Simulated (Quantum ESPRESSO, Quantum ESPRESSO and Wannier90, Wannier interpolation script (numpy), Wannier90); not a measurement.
# 1T CrTe2 monolayer: intrinsic Hall effects

How large a transverse current does the Berry curvature of 1T CrTe2 monolayer drive, and how does it follow the filling?

Calculated with Quantum ESPRESSO and Wannier90; PBE, plane waves, spinors with spin–orbit coupling; Wannier interpolation.

## (1) The starting structure

The cell holds 3 atoms: 1 Cr and 2 Te. Its edges and angles: a = 3.800 Å, b = 3.800 Å, c = 16.200 Å, α = 90.0°, β = 90.0°, γ = 120.0°. own sheet built from covalent radii, 13 A of vacuum; start for a relaxation. Vacuum lies along c.

Structure file:

```cif
data_structure
_symmetry_space_group_name_H-M 'P 1'
_symmetry_Int_Tables_number 1
_cell_length_a 3.8004
_cell_length_b 3.8004
_cell_length_c 16.2000
_cell_angle_alpha 90.000
_cell_angle_beta 90.000
_cell_angle_gamma 120.000
_cell_volume 202.63
loop_
_atom_site_label
_atom_site_type_symbol
_atom_site_fract_x
_atom_site_fract_y
_atom_site_fract_z
_atom_site_occupancy
Cr1 Cr 0.00000 0.00000 0.50000 1
Te2 Te 0.33333 0.66667 0.59866 1
Te3 Te 0.66667 0.33333 0.40134 1
```

 

## (2) Coarse relaxation

The built sheet is only a guess, so atoms and in-plane cell are relaxed first, cheaply: no spin–orbit coupling and a coarse mesh. The height of the cell is held.

Input file relax.in:

```
&control
  calculation = 'vc-relax', prefix = 'w', outdir = './tmp', pseudo_dir = './pseudo', forc_conv_thr = 2e-03, etot_conv_thr = 1e-5, nstep = 45
/
&system
  ibrav = 0, nat = 3, ntyp = 2
  ecutwfc = 85
  occupations = 'smearing', smearing = 'fd', degauss = 0.003675
  nspin = 2
  starting_magnetization(1) = 0.321
/
&electrons
  conv_thr = 1e-09, mixing_beta = 0.4, electron_maxstep = 100
/
&ions
/
&cell
  cell_dofree = '2Dxy', press_conv_thr = 2.0
/
CELL_PARAMETERS angstrom
 3.8004400000 0.0000000000 0.0000000000
 -1.9002200000 3.2912780000 0.0000000000
 0.0000000000 0.0000000000 16.2000000000
ATOMIC_SPECIES
 Cr 1.0 Cr.upf
 Te 1.0 Te.upf
ATOMIC_POSITIONS crystal
 Cr 0.0000000000 0.0000000000 0.5000000000
 Te 0.3333333300 0.6666666700 0.5986613100
 Te 0.6666666700 0.3333333300 0.4013386900
K_POINTS automatic
 5 5 1 0 0 0
```

On the command line:

```bash
> OMP_NUM_THREADS=1 mpirun -n 4 pw.x -nk 4 -in relax.in > relax.out
```

The program printed:

```text
[excerpt: banner, timings and solver notes left out]
Program PWSCF v.7.5 starts
     bravais-lattice index     =            0
     lattice parameter (alat)  =       7.1818  a.u.
     unit-cell volume          =    1367.4456 (a.u.)^3
     number of atoms/cell      =            3
     number of atomic types    =            2
     number of electrons       =        46.00
     number of Kohn-Sham states=           28
[...]
Called by *egterg:
     Called by h_psi:
                                        0.00s GPU  (    1330 calls)
     General routines
     Parallel routines
=------------------------------------------------------------------------------=
   JOB DONE.
=------------------------------------------------------------------------------=
=------------------------------------------------------------------------------=
   JOB DONE.
=------------------------------------------------------------------------------=
[key lines of the parts left out:]
!    total energy              =    -597.48221460 Ry
total magnetization       =     2.63 Bohr mag/cell
the Fermi energy is     1.0677 ev
convergence has been achieved in  15 iterations
```

Run time: 6.6 min. Hardware: 4 MPI ranks of Arm Neoverse V1, shared host; 27 min of CPU time.

Over 9 geometries the lattice constant goes from 3.800 to 3.723 Å and the thickness between the outer atoms from 3.20 to 3.33 Å; the total force ends at 0.032 eV/Å.

## (3) Relaxation

A finer mesh and a tighter force limit carry the relaxation on; a new start also renews the basis for the changed cell.

Input file relax.in:

```
&control
  calculation = 'vc-relax', prefix = 'w', outdir = './tmp', pseudo_dir = './pseudo', forc_conv_thr = 4e-04, etot_conv_thr = 1e-5, nstep = 45
/
&system
  ibrav = 0, nat = 3, ntyp = 2
  ecutwfc = 85
  occupations = 'smearing', smearing = 'fd', degauss = 0.003675
  nspin = 2
  starting_magnetization(1) = 0.321
/
&electrons
  conv_thr = 1e-09, mixing_beta = 0.4, electron_maxstep = 100
/
&ions
/
&cell
  cell_dofree = '2Dxy', press_conv_thr = 0.5
/
CELL_PARAMETERS angstrom
 3.7228906212 0.0000000000 0.0000000000
 -1.8614453106 3.2241178535 0.0000000000
 0.0000000000 0.0000000000 16.2000000000
ATOMIC_SPECIES
 Cr 1.0 Cr.upf
 Te 1.0 Te.upf
ATOMIC_POSITIONS crystal
 Cr -0.0000000000 0.0000000000 0.5000000000
 Te 0.3333333333 0.6666666667 0.6026550584
 Te 0.6666666667 0.3333333333 0.3973449416
K_POINTS automatic
 7 7 1 0 0 0
```

The program printed:

```text
[excerpt: banner, timings and solver notes left out]
[banner, memory and clock lines left out]
     bravais-lattice index     =            0
     lattice parameter (alat)  =       7.0352  a.u.
     unit-cell volume          =    1312.2084 (a.u.)^3
     number of atoms/cell      =            3
     number of atomic types    =            2
     number of electrons       =        46.00
[...]
0.00000003  -0.00000000   0.00000000            0.00       -0.00        0.00
  -0.00000000   0.00000003   0.00000000           -0.00        0.00        0.00
   0.00000000   0.00000000  -0.00000391            0.00        0.00       -0.57
     XML data file, charge density, pseudopotentials, collected wavefunctions
                                        0.00s GPU  (    1109 calls)
                                        0.00s GPU  (    1109 calls)
[key lines of the parts left out:]
!    total energy              =    -597.48260601 Ry
total magnetization       =     2.34 Bohr mag/cell
the Fermi energy is     0.9938 ev
convergence has been achieved in  16 iterations
```

Elapsed: 5 min, on 4 MPI ranks; 20 min of CPU time.

Over 5 geometries the lattice constant goes from 3.723 to 3.717 Å and the thickness between the outer atoms from 3.33 to 3.31 Å; the total force ends at 5.0e-4 eV/Å.

## (4) SCF on spinors

Without spin–orbit coupling the anomalous Hall conductivity of a collinear magnet vanishes, so the run uses two-component states. It also sets the energy scale for the windows of the Wannier step. With the coupling on, the direction of the moments lowers the symmetry and decides which components may be finite.

Starting order: parallel moments, majority spin along (0.00, 0.00, 1.00).

Input file scf.in:

```
&control
  calculation = 'scf', prefix = 'w', outdir = './tmp', pseudo_dir = './pseudo'
/
&system
  ibrav = 0, nat = 3, ntyp = 2
  ecutwfc = 96
  occupations = 'smearing', smearing = 'fd', degauss = 0.003675
  nbnd = 59
  noncolin = .true., lspinorb = .true.
  starting_magnetization(1) = 0.321, angle1(1) = 0.0000, angle2(1) = 0.0000
/
&electrons
  conv_thr = 1e-09, mixing_beta = 0.4, mixing_mode = 'local-TF', electron_maxstep = 100
/
CELL_PARAMETERS angstrom
 3.71687497 0.00000000 0.00000000
 -1.85843748 3.21890814 0.00000000
 0.00000000 0.00000000 16.20000000
ATOMIC_SPECIES
 Cr 1.0 Cr.upf
 Te 1.0 Te.upf
ATOMIC_POSITIONS crystal
 Cr -0.00000000 -0.00000000 0.50000000
 Te 0.33333333 0.66666667 0.60207039
 Te 0.66666667 0.33333333 0.39792961
K_POINTS automatic
 7 7 1 0 0 0
```

On the command line:

```bash
> OMP_NUM_THREADS=1 mpirun -n 4 pw.x -nk 4 -in scf.in > scf.out
```

The program printed:

```text
[excerpt: banner, timings and solver notes left out]
[banner, memory and clock lines left out]
     bravais-lattice index     =            0
     lattice parameter (alat)  =       7.0239  a.u.
     unit-cell volume          =    1307.9711 (a.u.)^3
     number of atoms/cell      =            3
     number of atomic types    =            2
     number of electrons       =        46.00
     number of Kohn-Sham states=           59
     kinetic-energy cutoff     =      96.0000  Ry
     charge density cutoff     =     384.0000  Ry
     scf convergence threshold =      1.0E-09
     mixing beta               =       0.4000
     number of iterations used =            8  local-TF  mixing
     Exchange-correlation= PBE
                           (   1   4   3   4   0   0   0)
     Noncollinear calculation with spin-orbit
     celldm(1)=   7.023876  celldm(2)=   0.000000  celldm(3)=   0.000000
     celldm(4)=   0.000000  celldm(5)=   0.000000  celldm(6)=   0.000000
     crystal axes: (cart. coord. in units of alat)
               a(1) = (   1.000000   0.000000   0.000000 )
               a(2) = (  -0.500000   0.866025   0.000000 )
               a(3) = (   0.000000   0.000000   4.358500 )
     reciprocal axes: (cart. coord. in units 2 pi/alat)
               b(1) = (  1.000000  0.577350 -0.000000 )
               b(2) = (  0.000000  1.154701  0.000000 )
               b(3) = (  0.000000 -0.000000  0.229437 )
     PseudoPot. # 1 for Cr read from file:
     ./pseudo/Cr.upf
     Pseudo is Norm-conserving + core correction, Zval = 14.0
     Generated using ONCVPSP code by D. R. Hamann
     PseudoPot. # 2 for Te read from file:
     ./pseudo/Te.upf
     Pseudo is Norm-conserving + core correction, Zval = 16.0
     Generated using ONCVPSP code by D. R. Hamann
     atomic species   valence    mass     pseudopotential
     Cr               14.00     1.00000     Cr( 1.00)
     Te               16.00     1.00000     Te( 1.00)
     12 Sym. Ops., with inversion, found
   Cartesian axes
     site n.     atom                  positions (alat units)
         1        Cr     tau(   1) = (   0.0000000   0.0000000   2.1792501  )
         2        Te     tau(   2) = (  -0.0000000   0.5773503   2.6241239  )
         3        Te     tau(   3) = (   0.5000000   0.2886751   1.7343763  )
     number of k points=     8  Fermi-Dirac smearing, width (Ry)=  0.0037
                       cart. coord. in units 2pi/alat
        k(    1) = (   0.0000000   0.0000000   0.0000000), wk =   0.0204082
[... cut ...]
   -34.5273 -34.5259 -34.5198 -34.5185 -10.3289 -10.2170  -9.5877  -9.4058
    -2.5016  -2.2949  -1.9618  -1.6136  -1.2672  -0.8645  -0.8204  -0.6011
    -0.1327   0.0741   0.2830   0.5313   0.7692   1.1325   1.5023   2.8424
     2.8863   3.0634   3.2478   3.6294   3.8499   4.1047   6.2841   6.3647
     6.7156   6.8078   7.8529
          k = 0.1429 0.4124 0.0000 ( 20799 PWs)   bands (ev):
   -71.3096 -68.3659 -43.1476 -42.7938 -42.3964 -39.9979 -39.6913 -39.3995
   -36.0622 -36.0614 -36.0331 -36.0324 -35.9971 -35.9961 -35.9896 -35.9891
   -34.6177 -34.6170 -34.5696 -34.5690 -34.5601 -34.5591 -34.5388 -34.5382
   -34.5257 -34.5252 -34.5181 -34.5177  -9.6396  -9.4991  -9.1934  -9.0185
    -2.9537  -2.7457  -2.5005  -2.3922  -1.6210  -1.3376  -1.0655  -0.8624
    -0.5870  -0.3752  -0.0795   0.0813   0.2552   0.7274   1.0867   2.4743
     2.8011   3.2253   3.3166   3.5788   3.8854   4.4427   6.1841   6.5030
     7.2294   7.3765   7.4207
          k = 0.1429 0.5774 0.0000 ( 20829 PWs)   bands (ev):
   -71.3095 -68.3657 -43.1488 -42.7938 -42.3977 -39.9992 -39.6914 -39.4009
   -36.0619 -36.0605 -36.0328 -36.0316 -35.9973 -35.9955 -35.9896 -35.9887
   -34.6170 -34.6158 -34.5689 -34.5680 -34.5604 -34.5587 -34.5392 -34.5380
   -34.5251 -34.5248 -34.5176 -34.5170  -9.1590  -9.0756  -8.9826  -8.9184
    -3.6585  -3.4580  -2.7836  -2.7665  -1.5019  -1.2503  -0.9081  -0.8378
    -0.6048  -0.5689  -0.4144  -0.2514   0.3964   0.5567   0.7409   2.6640
     2.7479   3.0887   3.4256   3.6774   4.0094   4.3761   5.8838   6.3473
     6.9159   6.9949   8.0589
          k = 0.2857 0.4949 0.0000 ( 20805 PWs)   bands (ev):
   -71.3095 -68.3657 -43.1490 -42.7937 -42.3980 -39.9995 -39.6914 -39.4013
   -36.0615 -36.0606 -36.0323 -36.0318 -35.9967 -35.9960 -35.9892 -35.9890
   -34.6165 -34.6158 -34.5681 -34.5677 -34.5601 -34.5596 -34.5388 -34.5385
   -34.5249 -34.5248 -34.5174 -34.5172  -9.1270  -8.9779  -8.9604  -8.8066
    -3.1235  -2.9220  -2.7239  -2.5908  -2.1229  -1.8794  -1.4189  -1.2864
    -0.9551  -0.7059  -0.5553  -0.2479   0.3556   0.6157   0.8407   2.2946
     2.9834   3.2333   3.3868   3.4983   3.7375   4.2422   6.1320   6.5831
     6.9504   7.2368   7.8897
     the Fermi energy is     1.0543 ev
!    total energy              =    -597.27136606 Ry
     estimated scf accuracy    <          7.6E-10 Ry
     smearing contrib. (-TS)   =      -0.00124147 Ry
     internal energy E=F+TS    =    -597.27012459 Ry
     The total energy is F=E-TS. E is the sum of the following terms:
     one-electron contribution =   -1757.19705307 Ry
     hartree contribution      =     880.23884586 Ry
     xc contribution           =    -124.91425511 Ry
     ewald contribution        =     404.60233773 Ry
     total magnetization       =    -0.00    -0.00     2.40 Bohr mag/cell
     absolute magnetization    =     3.54 Bohr mag/cell
     convergence has been achieved in  16 iterations
     XML data file, charge density, pseudopotentials, collected wavefunctions
                                        0.00s GPU  (     214 calls)
                                        0.00s GPU  (     214 calls)
```

Run time: 3.9 min. Hardware: 4 MPI ranks; 16 min of CPU time.

Read from the output:

* Fermi energy: 1.054 eV
* magnetization: 0, 0, 2.4 μB
* absolute magnetization: 3.54 μB

Spin moment in the sphere by atom:

```csv
atom,x (μB),y (μB),z (μB),size
Cr1,0.00,0.00,2.74,2.74
Te2,0.00,0.00,-0.17,0.17
Te3,0.00,0.00,-0.17,0.17
```

The run ends ferromagnetic, in the typed pattern.

## (5) States along a path

A path that lies mostly off the mesh serves as the test of the interpolation.

Input file bands.in:

```
&control
  calculation = 'bands', prefix = 'w', outdir = './tmp', pseudo_dir = './pseudo', verbosity = 'low'
/
&system
  ibrav = 0, nat = 3, ntyp = 2
  ecutwfc = 96
  occupations = 'smearing', smearing = 'fd', degauss = 0.003675
  nbnd = 59
  noncolin = .true., lspinorb = .true.
  starting_magnetization(1) = 0.321, angle1(1) = 0.0000, angle2(1) = 0.0000
/
&electrons
  conv_thr = 1e-09, mixing_beta = 0.4, mixing_mode = 'local-TF', electron_maxstep = 100, diago_full_acc = .true.
/
CELL_PARAMETERS angstrom
 3.71687497 0.00000000 0.00000000
 -1.85843748 3.21890814 0.00000000
 0.00000000 0.00000000 16.20000000
ATOMIC_SPECIES
 Cr 1.0 Cr.upf
 Te 1.0 Te.upf
ATOMIC_POSITIONS crystal
 Cr -0.00000000 -0.00000000 0.50000000
 Te 0.33333333 0.66666667 0.60207039
 Te 0.66666667 0.33333333 0.39792961
K_POINTS crystal_b
4
 0.00000000 0.00000000 0.00000000 10
 0.50000000 0.00000000 0.00000000 10
 0.33333333 0.33333333 0.00000000 10
 0.00000000 0.00000000 0.00000000 10
```

On the command line:

```bash
> OMP_NUM_THREADS=1 mpirun -n 4 pw.x -nk 4 -in bands.in > bands.out
```

The program printed:

```text
[excerpt: banner, timings and solver notes left out]
[banner, memory and clock lines left out]
     bravais-lattice index     =            0
     lattice parameter (alat)  =       7.0239  a.u.
     unit-cell volume          =    1307.9711 (a.u.)^3
     number of atoms/cell      =            3
     number of atomic types    =            2
     number of electrons       =        46.00
     number of Kohn-Sham states=           59
     kinetic-energy cutoff     =      96.0000  Ry
     charge density cutoff     =     384.0000  Ry
     Exchange-correlation= PBE
[...]
-36.0662 -36.0635 -36.0371 -36.0350 -35.9995 -35.9961 -35.9919 -35.9891
   -34.6233 -34.6214 -34.5746 -34.5733 -34.5616 -34.5573 -34.5399 -34.5362
   -34.5294 -34.5268 -34.5222 -34.5194 -10.9818 -10.8902 -10.0317  -9.8445
    -3.1749  -2.9053  -1.0468  -0.9301  -0.1024  -0.0791  -0.0445  -0.0208
     0.0200   0.2349   0.2921   2.1148   2.3194   2.6968   2.6998   2.8103
     2.8321   3.0129   3.8400   4.4179   4.6867   5.1089   5.3561   5.4624
     6.0691   6.0974   6.9303
     XML data file, pseudopotentials, collected wavefunctions
                                        0.00s GPU  (     490 calls)
                                        0.00s GPU  (     490 calls)
```

Elapsed: 6.3 min, on 4 MPI ranks.

## (6) States on the Wannier mesh

This interface needs every point of a uniform mesh, without symmetry, and many empty states for the outer window.

Input file nscf.in:

```
&control
  calculation = 'nscf', prefix = 'w', outdir = './tmp', pseudo_dir = './pseudo', verbosity = 'low'
/
&system
  ibrav = 0, nat = 3, ntyp = 2
  ecutwfc = 96
  occupations = 'smearing', smearing = 'fd', degauss = 0.003675
  nbnd = 122
  noncolin = .true., lspinorb = .true.
  starting_magnetization(1) = 0.321, angle1(1) = 0.0000, angle2(1) = 0.0000
  nosym = .true., noinv = .true.
/
&electrons
  conv_thr = 1e-09, mixing_beta = 0.4, mixing_mode = 'local-TF', electron_maxstep = 100, diago_full_acc = .true.
/
CELL_PARAMETERS angstrom
 3.71687497 0.00000000 0.00000000
 -1.85843748 3.21890814 0.00000000
 0.00000000 0.00000000 16.20000000
ATOMIC_SPECIES
 Cr 1.0 Cr.upf
 Te 1.0 Te.upf
ATOMIC_POSITIONS crystal
 Cr -0.00000000 -0.00000000 0.50000000
 Te 0.33333333 0.66666667 0.60207039
 Te 0.66666667 0.33333333 0.39792961
K_POINTS crystal
16
 0.0000000000 0.0000000000 0.0000000000 0.06250000
 0.0000000000 0.2500000000 0.0000000000 0.06250000
 0.0000000000 0.5000000000 0.0000000000 0.06250000
 ... (the rest of the uniform mesh)
```

On the command line:

```bash
> OMP_NUM_THREADS=1 mpirun -n 4 pw.x -nk 4 -in nscf.in > nscf.out
```

The program printed:

```text
[excerpt: banner, timings and solver notes left out]
[banner, memory and clock lines left out]
     bravais-lattice index     =            0
     lattice parameter (alat)  =       7.0239  a.u.
     unit-cell volume          =    1307.9711 (a.u.)^3
     number of atoms/cell      =            3
     number of atomic types    =            2
     number of electrons       =        46.00
     number of Kohn-Sham states=          122
     kinetic-energy cutoff     =      96.0000  Ry
     charge density cutoff     =     384.0000  Ry
[...]
13.3703  13.4058  13.6584  13.7824  15.7659  15.7935  16.0641  16.1965
    16.4133  16.4633  16.6736  16.7156  17.1005  17.1234  17.2252  17.2664
    17.6701  17.7009  17.7065  17.7775  18.0611  18.0912  18.1388  18.3289
    19.5566  19.5890  19.8558  19.8786  19.9917  20.0531  20.2289  20.2985
    21.0347  21.0392
     the Fermi energy is     1.0775 ev
     (compare with:     1.0543 eV, computed in scf)
     XML data file, pseudopotentials, collected wavefunctions
                                        0.00s GPU  (     226 calls)
                                        0.00s GPU  (     226 calls)
```

It took 10 min on 4 MPI ranks; 40 min of CPU time.

## (7) Overlaps, projections and spin matrices

Overlaps between neighbouring points give spreads and the position operator; the spin matrices serve the spin current.

Input file pw2wan.in:

```
&inputpp
  outdir = './tmp', prefix = 'w', seedname = 'w'
  write_mmn = .true., write_amn = .true., write_spn = .true., spn_formatted = .true.
/
```

On the command line:

```bash
> OMP_NUM_THREADS=1 mpirun -n 4 pw2wannier90.x -in pw2wan.in > pw2wannier90.out
```

The program printed:

```text
[excerpt: banner, timings and solver notes left out]
[banner, memory and clock lines left out]
     Reading nscf_save data
     ./tmp/w.save/
     IMPORTANT: XC functional enforced from input :
     Exchange-correlation= PBE
                           (   1   4   3   4   0   0   0)
     Any further DFT definition will be discarded
     Please, verify this is what you really want
     Reading collected, re-writing distributed wavefunctions
      Spin CASE ( non-collinear )
  Wannier mode is: standalone
  -----------------
  *** Reading nnkp
  -----------------
[...]
0.000000    0.000000    2.179250  2  1  1    1.000000
[... cut ...]
  *** Compute  A projections
  Number of local k points =       16
  AMN calculated
  ---------------
  *** Compute  M
  ---------------
  Number of local k points =       16
  MMN calculated
  ------------------
  *** Compute  Spin
  ------------------
  Number of local k points =       16
  SPIN calculated
  *** Orbital terms are not computed
  *** SHC terms are not computed
  ----------------
  *** Write bands
  ----------------
  *** Plot info is not printed
  *** Parity info is not printed
  ------------
  *** Stop pp
  ------------
     Internal routines:
     Internal routines:
```

Elapsed: 61 s, on 4 MPI ranks; 4 min of CPU time.

(Continued in part 2 of 3.)

[Logs and program files are shortened in this print: banners, set-up blocks, solver, clock and traceback lines can be left out without a mark of their own.]

[Logs are printed without paths, hosts, clocks, repeated set-up lines and the standing remarks that a program may print on its own settings, such as how far it seeks lower states.]

[Hosts, paths, dates, database ids (printed as entryN), source tags and the programs' standing remarks are cut or masked in the printed files.]

[Where a cell is said to come from a database of computed structures, the database is the Materials Project.]

[Lattice constants of own cells that a recipe calls measured were typed without a cited source.]
